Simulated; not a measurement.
# Minibands of ZnS/BeTe superlattices, part 4 of 5

Aim: gap, minibands and decay constants of ZnS/BeTe superlattices of several periods. The crystals are ZnS zinc blende(111) and BeTe zinc blende(111), on a common net of side 4.002 Å (+3.9 % and +0.0 % against typed lattice constants near PBE's). Layer spacings come from each crystal relaxed along the normal on that net, and the joins take bond lengths estimated from both crystals. The stacks are then relaxed. The first steps treat the bulk crystals alone. r2SCAN has lattice constants of its own, so the true strain differs.

r2SCAN DFT, plane waves, PAW files (the session's first sound run).

So far, gap on path (eV): step 3 (band edges, strain 0.0385, crystal ZnS zinc blende(111)) 2.11; step 5 (the bulk crystal and its band edges, strain -0.0001, crystal BeTe zinc …) 2.37; step 7 (band edges of the superlattice, atomic layers of each crystal 8×4) 1.55.

## (9) Relaxation, stack ZnS 4 / BeTe 4, atomic layers of each crystal 4×4

This step: r2SCAN DFT, plane waves, PAW files.

System of this step: ZnS (4) / BeTe (4). The cell holds 8 atoms: 2 S, 2 Zn, 2 Te and 2 Be. Its edges and angles: a = 4.002 Å, b = 4.002 Å, c = 12.786 Å, α = 99.0°, β = 81.0°, γ = 120.0°. Regions: 0: ZnS, 4 atoms (2 S and 2 Zn); 1: BeTe, 4 atoms (2 Te and 2 Be). The structure's axis is c.

The stack is relaxed at a fixed cell, since the spacings at the joins were only estimated. The total length stays as laid.

input.yaml

```yaml
crystal:
  lattice:
    - [4.002, 0.0, 0.0]
    - [-2.001, 3.4658336659, 0.0]
    - [2.001, -1.1552778886, 12.5755991358]
  atoms:
    - { symbol: S, position: [0.0, 0.0, 0.0] }
    - { symbol: Zn, position: [0.3152242345, 0.6847757655, 0.0543272964] }
    - { symbol: S, position: [0.2532229231, 0.7467770769, 0.2403312308] }
    - { symbol: Zn, position: [0.5684471576, 0.4315528424, 0.2946585272] }
    - { symbol: Te, position: [0.4971595185, 0.5028404815, 0.5085214446] }
    - { symbol: Be, position: [-0.1911281891, 0.1911281891, 0.5733845672] }
    - { symbol: Te, position: [-0.2560634046, 0.2560634046, 0.7681902138] }
    - { symbol: Be, position: [0.0556488879, 0.9443511121, 0.8330533364] }
kpoints:
  mp_grid: { grid: [8, 8, 2] }
scf:
  occupations: { method: fixed }
  max_iter: 120
hamiltonian:
  xc: r2scan
output:
  eigenvalues: false
  forces: true
relax:
  f_tol: 0.02
  max_steps: 40
```

Command:

```bash
$ dft run input.yaml --threads 4 --pin off --max-ram 10240MiB --backend cpu --events-out ev --progress --plain --runs-dir out
```

Numbers of over 12 decimals in the logs are rounded to 6 here.

Output:

```text
Warning: crystal.symmetry: narrowed to the stabiliser of the k-point mesh — unitary ops 6 → 2; excluded 4 operations that carry a point of the 8×8×2 mesh (shift [0, 0, 0]) off the mesh (the run samples exactly the mesh kpoints.mp_grid names, as under crystal.symmetry.detect: false, and its converged state has the mesh's symmetry, not the crystal's; ε∞, the Born charges and the force constants of a linear response (`dielectric:` by the response, `phonons.method: dfpt`) are averaged over those of the crystal's operations that the state keeps within a tolerance, where `mesh_tensors`, `unaveraged_element` or `gamma_mean_max_change_ev_ang2` stands beside them; [rest of the remark cut]
[...]
Crystal: 8 atoms, lattice volume = 174.427 Å³
Basis set: ecut = 500 eV, 4485 PW (Γ), exchange–correlation on 120×120×384 points (64 copies of the dense FFT grid, shifted against one another)
Bands: 44, of which v1, the nominal top of the filled ones, is band 36 counted from 1 (35 counted from 0)
Symmetry: 2 space group operations
k-points: 42 of 128 (time reversal used)
[...]
SCF iter   1: F=—  HF=-22644.979867 eV  |F-HF|=—  |Δ(HF+E_count)|=         —  Δρ=1.08e-2  dr2=1.15e-1  dr2_τ=4.50e-2  ethr=1.77e-3  ⟨swp⟩=5.5  Hψ=7021  notcnv=0  defer=232
[...]
SCF iter   6: F=-22645.042007 eV  HF=-22645.042007 eV  |F-HF|=2.31e-7  |Δ(HF+E_count)|=   7.51e-6  Δρ=5.04e-5  dr2=4.80e-6  dr2_τ=5.30e-8  ethr=1.39e-8  ⟨swp⟩=3.4  Hψ=7385  notcnv=0
SCF 1 converged in 6 iterations: F = -22645.042007 eV  dr2 = 4.80e-6
[...]
relax step   1: F+E_penalty+E_count = -22645.04200692 eV  Δ(F+E_penalty+E_count) = +0.000e0 eV  max|allowed force component| = 2.048e-1 eV/Å  Δτ_max = 0.0000 Å  (6 SCF iters, dr2 threshold 1.00e-5 eV, accepted)
[...]
SCF iter   7: F=-22645.035866 eV  HF=-22645.035866 eV  |F-HF|=7.68e-8  |Δ(HF+E_count)|=   1.91e-7  Δρ=1.22e-5  dr2=3.15e-7  dr2_τ=4.31e-9  ethr=3.64e-9  ⟨swp⟩=5.0  Hψ=6504  notcnv=0
SCF 2 converged in 7 iterations: F = -22645.035866 eV  dr2 = 3.15e-7
relax step   2: F+E_penalty+E_count = -22645.03586591 eV  Δ(F+E_penalty+E_count) = +6.141e-3 eV  max|allowed force component| = 2.998e-1 eV/Å  Δτ_max = 0.0639 Å  (7 SCF iters, dr2 threshold 2.62e-6 eV, rejected (line search))
SCF iter   1: F=—  HF=-22645.035477 eV  |F-HF|=—  |Δ(HF+E_count)|=         —  Δρ=2.03e-3  dr2=5.34e-3  dr2_τ=2.36e-2  ethr=1.08e-4  ⟨swp⟩=5.4  Hψ=4371  notcnv=0  defer=127
[...]
SCF iter   7: F=-22645.049925 eV  HF=-22645.049925 eV  |F-HF|=3.64e-9  |Δ(HF+E_count)|=   3.00e-7  Δρ=5.80e-6  dr2=7.60e-8  dr2_τ=7.37e-10  ethr=1.39e-10  ⟨swp⟩=3.4  Hψ=7499  notcnv=0
SCF 3 converged in 7 iterations: F = -22645.049925 eV  dr2 = 7.60e-8
relax step   3: F+E_penalty+E_count = -22645.04992524 eV  Δ(F+E_penalty+E_count) = -7.918e-3 eV  max|allowed force component| = 4.738e-2 eV/Å  Δτ_max = 0.0283 Å  (7 SCF iters, accepted)
[...]
relax step   4: F+E_penalty+E_count = -22645.04998564 eV  Δ(F+E_penalty+E_count) = -6.040e-5 eV  max|allowed force component| = 4.518e-2 eV/Å  Δτ_max = 0.0053 Å  (6 SCF iters, accepted)
[...]
relax step   5: F+E_penalty+E_count = -22645.05016147 eV  Δ(F+E_penalty+E_count) = -1.758e-4 eV  max|allowed force component| = 2.393e-2 eV/Å  Δτ_max = 0.0067 Å  (6 SCF iters, accepted)
SCF iter   1: F=—  HF=-22645.050118 eV  |F-HF|=—  |Δ(HF+E_count)|=         —  Δρ=8.20e-5  dr2=2.52e-5  dr2_τ=3.77e-5  ethr=5.68e-7  ⟨swp⟩=2.3  Hψ=3507  notcnv=0  defer=126
[...]
SCF iter   4: F=-22645.050215 eV  HF=-22645.050215 eV  |F-HF|=5.24e-8  |Δ(HF+E_count)|=   3.94e-8  Δρ=5.79e-6  dr2=4.94e-8  dr2_τ=6.43e-10  ethr=1.39e-10  ⟨swp⟩=5.0  Hψ=6938  notcnv=0
SCF 6 converged in 4 iterations: F = -22645.050215 eV  dr2 = 4.94e-8
relax step   6: F+E_penalty+E_count = -22645.05021488 eV  Δ(F+E_penalty+E_count) = -5.342e-5 eV  max|allowed force component| = 3.120e-3 eV/Å  Δτ_max = 0.0021 Å  (4 SCF iters, accepted)
[...]
SCF iter   2: F=-22645.050215 eV  HF=-22645.050215 eV  |F-HF|=6.51e-9  |Δ(HF+E_count)|=   1.08e-8  Δρ=2.69e-6  dr2=1.52e-8  dr2_τ=2.64e-10  ethr=6.86e-11  ⟨swp⟩=4.4  Hψ=5580  notcnv=0
SCF 7 converged in 2 iterations: F = -22645.050215 eV  dr2 = 1.52e-8
SCF converged after 2 iterations
Free energy (F): -22645.050215 eV
[...]
Internal energy: -22645.050215 eV  (E = F + TS)
E sigma→0 (E₀):  -22645.050215 eV
Fermi energy:    6.345399 eV
[...]
--- Forces (eV/Å), atoms counted from 1 ---
  atom   1  S     -0.00000189     0.00000109    -0.00151301
  atom   2  Zn     0.00000045    -0.00000026     0.00007108
  atom   3  S     -0.00000128     0.00000074     0.00157305
  atom   4  Zn    -0.00000040     0.00000023    -0.00283297
  atom   5  Te     0.00000015    -0.00000008     0.00064755
  atom   6  Be     0.00000032    -0.00000018    -0.00230926
  atom   7  Te    -0.00000082     0.00000047     0.00120875
  atom   8  Be     0.00000036    -0.00000021     0.00314240
  max |Σ_I F_I| component: 1.24e-5 eV/Å
--- Relaxed structure (6 steps of the walk, 5 accepted, 0 SCFs on fresh bases) ---
  F+E_penalty+E_count = -22645.05021488 eV   max|allowed force component| = 3.120e-3 eV/Å
  atoms:
    - { symbol: S, position: [2.3330157820906675e-5, -2.3330157820909487e-5, -6.660958785084244e-5] }
    - { symbol: Zn, position: [0.314859, 0.685141, 0.055426] }
    - { symbol: S, position: [0.252974, 0.747026, 0.241096] }
    - { symbol: Zn, position: [0.567683, 0.432317, 0.296967] }
    - { symbol: Te, position: [0.497640, 0.502360, 0.507072] }
    - { symbol: Be, position: [-0.190628, 0.190628, 0.571876] }
    - { symbol: Te, position: [-0.255395, 0.255395, 0.766172] }
    - { symbol: Be, position: [0.055355, 0.944645, 0.833924] }
[...]
```

It took 73 s on 4 threads of Intel Xeon Platinum 8488C (Sapphire Rapids), shared host; peak memory 1 GiB.

Step by step:

| step | energy less that of the first step (eV) | largest force component (eV/Å) |
| --- | --- | --- |
| 1 | 0.0000 | 0.2048 |
| 2 | 0.0061 | 0.2998 |
| 3 | -0.0079 | 0.0474 |
| 4 | -0.0080 | 0.0452 |
| 5 | -0.0082 | 0.0239 |
| 6 | -0.0082 | 0.0031 |

Relaxation step 2 was tried and not accepted.

The atoms that moved most (Å):

| atom | dx | dy | dz | length |
| --- | --- | --- | --- | --- |
| Zn4 | 0.000 | 0.000 | 0.029 | 0.029 |
| Te7 | 0.000 | 0.000 | -0.025 | 0.025 |
| Be6 | 0.000 | 0.000 | -0.019 | 0.019 |
| Te5 | 0.000 | 0.000 | -0.018 | 0.018 |
| Zn2 | 0.000 | 0.000 | 0.014 | 0.014 |
| Be8 | 0.000 | 0.000 | 0.011 | 0.011 |
| S3 | 0.000 | 0.000 | 0.010 | 0.010 |

The relaxed structure:

```cif
data_structure
_symmetry_space_group_name_H-M 'P 1'
_symmetry_Int_Tables_number 1
_cell_length_a 4.0020
_cell_length_b 4.0020
_cell_length_c 12.7861
_cell_angle_alpha 99.004
_cell_angle_beta 80.996
_cell_angle_gamma 120.000
_cell_volume 174.43
loop_
_atom_site_label
_atom_site_type_symbol
_atom_site_fract_x
_atom_site_fract_y
_atom_site_fract_z
_atom_site_occupancy
S1 S 0.00002 0.99998 0.99993 1
Zn2 Zn 0.31486 0.68514 0.05543 1
S3 S 0.25297 0.74703 0.24110 1
Zn4 Zn 0.56768 0.43232 0.29697 1
Te5 Te 0.49764 0.50236 0.50707 1
Be6 Be 0.80937 0.19063 0.57188 1
Te7 Te 0.74460 0.25540 0.76617 1
Be8 Be 0.05536 0.94464 0.83392 1
```

Numbers from this step:

* free energy: -22645.0502 eV
* Fermi energy: 6.345 eV

The largest force component on a free atom ends at 0.0031 eV/Å.

## (10) Band edges of the superlattice, atomic layers of each crystal 4×4

Another period, with its own band edges.

input.yaml

```yaml
crystal:
  lattice:
    - [4.002, 0.0, 0.0]
    - [-2.001, 3.4658336659, 0.0]
    - [2.001, -1.1552778886, 12.5755991358]
  atoms:
    - { symbol: S, position: [2.33302e-05, -2.33302e-05, -6.66096e-05] }
    - { symbol: Zn, position: [0.3148594835, 0.6851405165, 0.0554263858] }
    - { symbol: S, position: [0.2529736752, 0.7470263248, 0.2410955586] }
    - { symbol: Zn, position: [0.5676825476, 0.4323174524, 0.2969671534] }
    - { symbol: Te, position: [0.4976400245, 0.5023599755, 0.5070723758] }
    - { symbol: Be, position: [-0.190627974, 0.190627974, 0.5718756861] }
    - { symbol: Te, position: [-0.255395137, 0.255395137, 0.7661717771] }
    - { symbol: Be, position: [0.0553551778, 0.9446448222, 0.833924289] }
kpoints:
  mp_grid: { grid: [8, 8, 2] }
  band_path: { path: [VBM, CBM], npoints: 24 }
scf:
  occupations: { method: fixed }
  max_iter: 120
hamiltonian:
  xc: r2scan
output:
  eigenvalues: true
  write_potential: true
  write_density: true
  volumetric_format: npy
```

Output:

```text
Warning: the atoms were moved onto the symmetric positions of the space group found under crystal.symmetry.tolerance 1.0e-5 (fractional; no operation is sought that the atoms, as they stand in a round, miss by more than twice it, and no atom is moved by as much as it), and the run uses the moved positions. Before a round's move an operation carried an atom to 6.64e-5 Å from where it should land, the largest such dist [...]
[...]
Crystal: 8 atoms, lattice volume = 174.427 Å³
Basis set: ecut = 500 eV, 4485 PW (Γ), exchange–correlation on 120×120×384 points (64 copies of the dense FFT grid, shifted against one another)
Bands: 44, of which v1, the nominal top of the filled ones, is band 36 counted from 1 (35 counted from 0)
Symmetry: 2 space group operations
k-points: 42 of 128 (time reversal used)
[...]
SCF iter   1: F=—  HF=-22644.988293 eV  |F-HF|=—  |Δ(HF+E_count)|=         —  Δρ=1.08e-2  dr2=1.15e-1  dr2_τ=4.48e-2  ethr=1.77e-3  ⟨swp⟩=5.5  Hψ=7030  notcnv=0  defer=234
[...]
SCF iter   8: F=-22645.050215 eV  HF=-22645.050215 eV  |F-HF|=3.33e-8  |Δ(HF+E_count)|=   9.14e-7  Δρ=5.89e-6  dr2=7.63e-8  dr2_τ=2.71e-9  ethr=1.39e-10  ⟨swp⟩=13.1  Hψ=10043  notcnv=0
SCF 1 converged in 8 iterations: F = -22645.050215 eV  dr2 = 7.63e-8
[...]
SCF converged after 8 iterations
Free energy (F): -22645.050215 eV
[...]
Internal energy: -22645.050215 eV  (E = F + TS)
E sigma→0 (E₀):  -22645.050215 eV
Fermi energy:    6.345387 eV
[...]
--- Band table (eV; the first three rows and the last of 42) ---
  k-point 0: bands = [... 32 lower, 5.7011, 5.8898, 6.3454, 6.3454, 8.0551, 8.6121, 10.2614, 10.5711, ... 4 higher]
  k-point 1: bands = [... 32 lower, 5.7367, 5.7367, 6.3163, 6.3163, 8.4474, 8.5896, 10.2585, 10.6012, ... 4 higher]
  k-point 2: bands = [... 32 lower, 5.4127, 5.4553, 5.7933, 6.1261, 8.7130, 9.2019, 10.5076, 10.7834, ... 4 higher]
  k-point 41: bands = [... 32 lower, 4.1944, 4.4854, 4.6335, 5.1319, 9.1261, 9.3372, 9.7852, 10.2932, ... 4 higher]
```

It took 54 s on 4 threads; peak memory 1.1 GiB.

Numbers from this step:

* gap on the k-mesh: 1.710 eV
* gap on path: 1.710 eV, by band count; negative where bands overlap

Levels at VBM (eV): -7.28, -7.28, -7.26, -7.21, -7.21, -6.91, -6.87, -6.87, -6.86, -6.86, -5.75, -3.53, -3.34, -1.99, -1.99, -1.50, -1.50, -0.64, -0.64, -0.46, 0.00, 0.00, 1.71, 2.27, 3.92, 4.23, 4.59, 4.59, 5.20, 5.20.

The searched edges give 1.71 eV, as on the mesh.

Between step 7 and this run (8 atoms and atomic layers of each crystal 4×4) the value for the gap on path moves from 1.55 eV to 1.71 eV.

## (11) Minibands and complex bands along the stacking, atomic layers of each crystal 4×4

This step: r2SCAN DFT, plane waves, PAW files; complex bands by layer matching along the plane's normal.

The whole cell is now the period, so open channels are minibands and Im kz is the decay through the stack.

Edit input.yaml of step 10 so:

```diff
@@ -16,3 +16,2 @@
   mp_grid: { grid: [8, 8, 2] }
-  band_path: { path: [VBM, CBM], npoints: 24 }
 scf:
@@ -24,4 +23,6 @@
   eigenvalues: true
-  write_potential: true
-  write_density: true
-  volumetric_format: npy
+  transmission:
+    leads: [[0, 0]]
+    kpoints: [[0.0, 0.0], [0.5, 0.0]]
+    e_range: [-1.5, 3.21]
+    de: 0.07
```

Output:

```text
[...]
Crystal: 8 atoms, lattice volume = 174.427 Å³
Basis set: ecut = 500 eV, 4485 PW (Γ), exchange–correlation on 120×120×384 points (64 copies of the dense FFT grid, shifted against one another)
Bands: 44, of which v1, the nominal top of the filled ones, is band 36 counted from 1 (35 counted from 0)
Symmetry: 2 space group operations
k-points: 42 of 128 (time reversal used)
[...]
SCF iter   1: F=—  HF=-22644.988293 eV  |F-HF|=—  |Δ(HF+E_count)|=         —  Δρ=1.08e-2  dr2=1.15e-1  dr2_τ=4.48e-2  ethr=1.77e-3  ⟨swp⟩=5.5  Hψ=7030  notcnv=0  defer=234
[...]
SCF iter   8: F=-22645.050215 eV  HF=-22645.050215 eV  |F-HF|=3.33e-8  |Δ(HF+E_count)|=   9.14e-7  Δρ=5.89e-6  dr2=7.63e-8  dr2_τ=2.71e-9  ethr=1.39e-10  ⟨swp⟩=13.1  Hψ=10043  notcnv=0
SCF 1 converged in 8 iterations: F = -22645.050215 eV  dr2 = 7.63e-8
[...]
transmission: 17 of 34 steps passed
transmission: 34 of 34 steps passed
SCF converged after 8 iterations
Free energy (F): -22645.050215 eV
[...]
Internal energy: -22645.050215 eV  (E = F + TS)
E sigma→0 (E₀):  -22645.050215 eV
Fermi energy:    6.345387 eV
[...]
--- Band table (eV; the first three rows and the last of 42) ---
  k-point 0: bands = [... 32 lower, 5.7011, 5.8898, 6.3454, 6.3454, 8.0551, 8.6121, 10.2614, 10.5711, ... 4 higher]
  k-point 1: bands = [... 32 lower, 5.7367, 5.7367, 6.3163, 6.3163, 8.4474, 8.5896, 10.2585, 10.6012, ... 4 higher]
  k-point 2: bands = [... 32 lower, 5.4127, 5.4553, 5.7933, 6.1261, 8.7130, 9.2019, 10.5076, 10.7834, ... 4 higher]
  k-point 41: bands = [... 32 lower, 4.1944, 4.4854, 4.6335, 5.1319, 9.1261, 9.3372, 9.7852, 10.2932, ... 4 higher]
--- Transmission ---
  basis      : 151 plane waves across, 17 finite elements along
  points     : 2, as listed
[...]
channels       : 0.000000e0 a spin
[...]
slowest decay  : 0.1512 /Å at (0.0000, 0.0000)
```

It took 30 s on 4 threads; peak memory 1.2 GiB.

This step gave:

```
decay constant at the filling level, zone centre          : 0.1512 Å⁻¹
decay constant at the filling level, slowest listed point : 0.1512 Å⁻¹
```

Lower lead, k parallel (0, 0); values up to 1.433 1/Å, a degenerate pair printed once or twice; energies at which all values exceed this have no row. Im kz of the slowest decaying states against energy, zero at the highest filled level on the SCF mesh:

| energy (eV) | decay 1 (Å⁻¹) | decay 2 (Å⁻¹) | decay 3 (Å⁻¹) | decay 4 (Å⁻¹) |
| --- | --- | --- | --- | --- |
| -1.50 | 0.0367 | 0.0792 | 0.0793 | 1.26 |
| -1.29 | 0.295 | 1.24 | - | - |
| -1.15 | 0.308 | 1.23 | 1.43 | - |
| -0.94 | 0.288 | 1.22 | 1.38 | - |
| -0.73 | 0.200 | 0.200 | 1.20 | 1.20 |
| -0.59 | 0.105 | 1.19 | 1.31 | - |
| -0.38 | 0.0534 | 0.234 | 1.17 | 1.27 |
| -0.17 | 0.0988 | 0.219 | 1.15 | 1.24 |
| -0.03 | 0.0259 | 0.0259 | 0.117 | 1.14 |
| 0.18 | 0.135 | 0.282 | 1.12 | 1.18 |
| 0.39 | 0.146 | 0.355 | 0.355 | 1.10 |
| 0.53 | 0.150 | 0.386 | 1.09 | 1.12 |
| 0.74 | 0.153 | 0.418 | 1.07 | 1.09 |
| 0.95 | 0.150 | 0.440 | 1.05 | 1.06 |
| 1.16 | 0.140 | 0.456 | 1.03 | 1.03 |
| 1.30 | 0.129 | 0.464 | 1.01 | 1.02 |
| 1.51 | 0.0989 | 0.471 | 1.00 | 1.00 |
| 1.72 | 0.475 | 0.979 | 1.05 | - |
| 1.86 | 0.476 | 0.965 | 1.02 | - |
| 2.07 | 0.475 | 0.792 | 0.942 | 1.12 |
| 2.28 | 0.314 | 0.471 | 0.919 | 1.13 |
| 2.42 | 0.150 | 0.467 | 0.623 | 0.904 |
| 2.63 | 0.173 | 0.458 | 0.625 | 0.879 |
| 2.84 | 0.192 | 0.447 | 0.447 | 0.593 |
| 2.98 | 0.202 | 0.439 | 0.564 | 0.836 |
| 3.19 | 0.214 | 0.423 | 0.510 | 0.809 |

Lower lead, k parallel (0.5, 0); values up to 1.433 1/Å, a degenerate pair printed once or twice; energies at which all values exceed this have no row. Table of Im kz of the slowest decaying states by energy, zero at the highest filled level on the SCF mesh:

| energy (eV) | decay 1 (Å⁻¹) | decay 2 (Å⁻¹) | decay 3 (Å⁻¹) | decay 4 (Å⁻¹) |
| --- | --- | --- | --- | --- |
| -1.5000 | 0.163 | 0.291 | 1.10 | - |
| -1.2200 | 0.0417 | 0.048 | 0.307 | 1.06 |
| -1.0100 | 0.130 | 0.188 | 0.316 | 1.03 |
| -0.7300 | 0.181 | 0.295 | 0.324 | 0.987 |
| -0.5200 | 0.205 | 0.328 | 0.340 | 0.956 |
| -0.2400 | 0.229 | 0.330 | 0.381 | 0.914 |
| -0.0300 | 0.241 | 0.329 | 0.404 | 0.881 |
| 0.2500 | 0.253 | 0.326 | 0.427 | 0.837 |
| 0.5300 | 0.259 | 0.319 | 0.444 | 0.790 |
| 0.7400 | 0.261 | 0.313 | 0.452 | 0.753 |
| 1.0200 | 0.260 | 0.301 | 0.461 | 0.701 |
| 1.2300 | 0.257 | 0.291 | 0.464 | 0.660 |
| 1.5100 | 0.250 | 0.273 | 0.466 | 0.601 |
| 1.7200 | 0.242 | 0.255 | 0.466 | 0.553 |
| 2.0000 | 0.226 | 0.463 | 0.481 | - |
| 2.2800 | 0.193 | 0.398 | 0.457 | - |
| 2.4900 | 0.124 | 0.172 | 0.327 | 0.451 |
| 2.7700 | 0.120 | 0.231 | 0.441 | - |
| 2.9800 | 0.0321 | 0.168 | 0.432 | - |

At the listed wavevectors the last open channel is at -0.52 eV and the next at +1.72 eV on the grid, wider than the gap, since narrow bands can fall between grid energies. At +0.88 eV, the grid energy nearest the filling level (the middle of the gap on the SCF mesh), the slowest state at the listed wavevectors decays with κ = 0.151 Å⁻¹, its amplitude falling by e over 6.6 Å.

(Part 4 of 5 ends here.)

[Logs are printed without paths, hosts, clocks, repeated set-up lines and the standing remarks that a program may print on its own settings, such as how far it seeks lower states.]

[Hosts, paths, dates, database ids (printed as entryN), source tags and the programs' standing remarks are cut or masked in the printed files.]
